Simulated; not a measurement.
**SnGe (honeycomb monolayer): G0W0 under other settings**

Aim: change settings of a G0W0 run on SnGe (honeycomb monolayer) and see what moves.

Main program and level: unnamed code; G0W0 on PBEsol, plane waves, PAW; PAW set soft_1.

This is a report of a sequence of runs, with most program output left out.

In doubt: GW ran without a cut-off Coulomb interaction for the vacuum (step 4), so the values of those runs are not to be relied on.

## 1. The starting structure

The cell holds 2 atoms: 1 Sn and 1 Ge. Its edges and angles: a = 4.302 Å, b = 4.302 Å, c = 24.700 Å, α = 90.0°, β = 90.0°, γ = 120.0°. Vacuum lies along c.

The structure was relaxed with PBEsol. The runs that relaxed it are not among those shown. The Coulomb interaction is cut off across the vacuum.

## 2. The base run: 3×3×1 mesh, 356 empty bands, screening to 54 eV, PAW set soft_1 files

Now the one-shot GW correction: screening in the RPA, then the self-energy of the levels asked for. This step takes PAW set soft_1 files.

input.yaml

```yaml
crystal:
  lattice:
    - [4.3015682182, 0.0, 0.0]
    - [-2.1507841091, 3.725267353, 0.0]
    - [0.0, 0.0, 24.7]
  atoms:
    - { symbol: Sn, position: [0.3333333333, 0.6666666667, 0.484847451] }
    - { symbol: Ge, position: [0.6666666667, 0.3333333333, 0.515152549] }
  periodic: [true, true, false]
kpoints:
  mp_grid: { grid: [3, 3, 1] }
hamiltonian:
  xc: pbesol
  pseudopotentials: { kind: paw, paw: { folder: soft_1 }, xc_functional: pbe }
scf:
  occupations: { method: fixed }
gw:
  n_empty_bands: 356
  ecut_chi: 54.0
  qp_bands: [v2, c2]
  qp_kpoints: band_edges
  screening: { model: contour_deformation }
```

On the command line:

```bash
> dft run input.yaml --threads 8 --pin off --max-ram 17510MiB --backend cpu --events-out ev --progress --plain --runs-dir out
```

It took 22 s on 8 threads of Arm Neoverse V2, shared host; peak memory 2.6 GiB; 2.4 min of CPU time.

This step gave:

| Item | Value |
| --- | --- |
| bands summed | 370 |
| plane waves in the screening matrix | 383 |
| q-points in the mesh | 9 |
| G0W0 gap on the mesh | -0.01272 eV |
| k of the valence top | 0.3333, 0.3333, 0 |
| k of the conduction bottom | 0.3333, 0.3333, 0 |
| starting gap on the mesh | 0.05382 eV |
| Z at the valence top | 0.6230 |
| Z at the conduction bottom | 0.6325 |
| least direct G0W0 gap on the computed points | -0.01272 eV |

The gap on the mesh goes from 0.05 eV to -0.01 eV, a correction of −0.07 eV. Between the two edge states, bare exchange in place of the xc potential would open the gap by 3.94 eV, and correlation takes back 4.00 eV.

## 3. Variant: taller cell

The cell differs from the one that the last finished run ended in (c 24.700 → 36.700 Å).

input.yaml, the sections that differ from step 2:

```yaml
crystal:
  lattice:
    - [4.3015682182, 0.0, 0.0]
    - [-2.1507841091, 3.725267353, 0.0]
    - [0.0, 0.0, 36.7]
  atoms:
    - { symbol: Sn, position: [0.3333333333, 0.6666666667, 0.4898019629] }
    - { symbol: Ge, position: [0.6666666667, 0.3333333333, 0.5101980371] }
  periodic: [true, true, false]
gw:
  n_empty_bands: 529
  ecut_chi: 54.0
  qp_bands: [v2, c2]
  qp_kpoints: band_edges
  screening: { model: contour_deformation }
# kpoints, hamiltonian, scf: as in step 2
```

Run time: 58 s. Hardware: 8 threads; peak memory 5.6 GiB; 6.8 min of CPU time.

The G0W0 gap on the mesh is -0.013 eV.

Against the base:

| setting | base | variant |
| --- | --- | --- |
| empty bands | 356 | 529 |
| cell height (Å) | 24.7 | 36.7 |

| quantity | variant | base |
| --- | --- | --- |
| starting gap on the mesh | 0.054 | 0.054 |
| G0W0 gap on the mesh | -0.013 | -0.013 |
| least direct G0W0 gap on the computed points | -0.013 | -0.013 |
| Z at the valence top | 0.623 | 0.623 |
| Z at the conduction bottom | 0.633 | 0.632 |

## 4. Variant: repeated sheets, Coulomb interaction not cut

The cell differs from the one that the last finished run ended in (c 36.700 → 12.800 Å).

input.yaml, the sections that differ from step 3:

```yaml
crystal:
  lattice:
    - [4.3015682182, 0.0, 0.0]
    - [-2.1507841091, 3.725267353, 0.0]
    - [0.0, 0.0, 12.8]
  atoms:
    - { symbol: Sn, position: [0.3333333333, 0.6666666667, 0.4707603156] }
    - { symbol: Ge, position: [0.6666666667, 0.3333333333, 0.5292396844] }
  periodic: [true, true, true]
gw:
  n_empty_bands: 184
  ecut_chi: 54.0
  qp_bands: [v2, c2]
  qp_kpoints: band_edges
  screening: { model: contour_deformation }
# kpoints, hamiltonian, scf: as in step 3
```

It took 5.2 s on 8 threads; peak memory 0.91 GiB.

Against the base:

| setting | base | variant |
| --- | --- | --- |
| empty bands | 356 | 184 |
| cell height (Å) | 24.7 | 12.8 |
| Coulomb cut-off | across the vacuum | none |

| quantity | variant | base |
| --- | --- | --- |
| starting gap on the mesh | 0.060 | 0.054 |
| G0W0 gap on the mesh | 0.066 | -0.013 |
| least direct G0W0 gap on the computed points | 0.066 | -0.013 |
| Z at the valence top | 0.644 | 0.623 |
| Z at the conduction bottom | 0.655 | 0.632 |

## 5. Summary of results

```json
{"base": "-0.01 eV, 22 s", "taller cell": "-0.01 eV, 58 s", "repeated sheets, Coulomb interaction not cut": "0.07 eV, 5.2 s"}
```

**Reading.** Taller cell: the gap moves by +0.00 eV and the time by a factor of 2.7. The variant differs from the base in empty bands and cell height together, so the change can't be laid to one of them. Repeated sheets, Coulomb interaction not cut: the gap moves by +0.08 eV and the time by a factor of 0.24; such settings are too crude to quote. The variant differs from the base in empty bands, cell height and Coulomb cut-off together, so the change can't be laid to one of them. All runs here use a coarse mesh and modest cutoffs; they test settings and are not final values. The mesh in the plane is coarse for a sheet; gap and any exciton binding can still move on denser ones. The many-body steps are scalar-relativistic: spin-orbit coupling is not in them.

[Paths, hosts, dates, memory and timing lines, banners, echoed tables and standing remarks are left out of the program output.]

[Logs are printed without paths, hosts, clocks, repeated set-up lines and the standing remarks that a program may print on its own settings, such as how far it seeks lower states.]

[Runs of the session that timed out or met a known fault of the program may be left out.]

[Cells called generated may have been cut or substituted from an entry of the Crystallography Open Database or the Materials Project.]

[Hosts, paths, dates, database ids (printed as entryN), source tags and the programs' standing remarks are cut or masked in the printed files.]
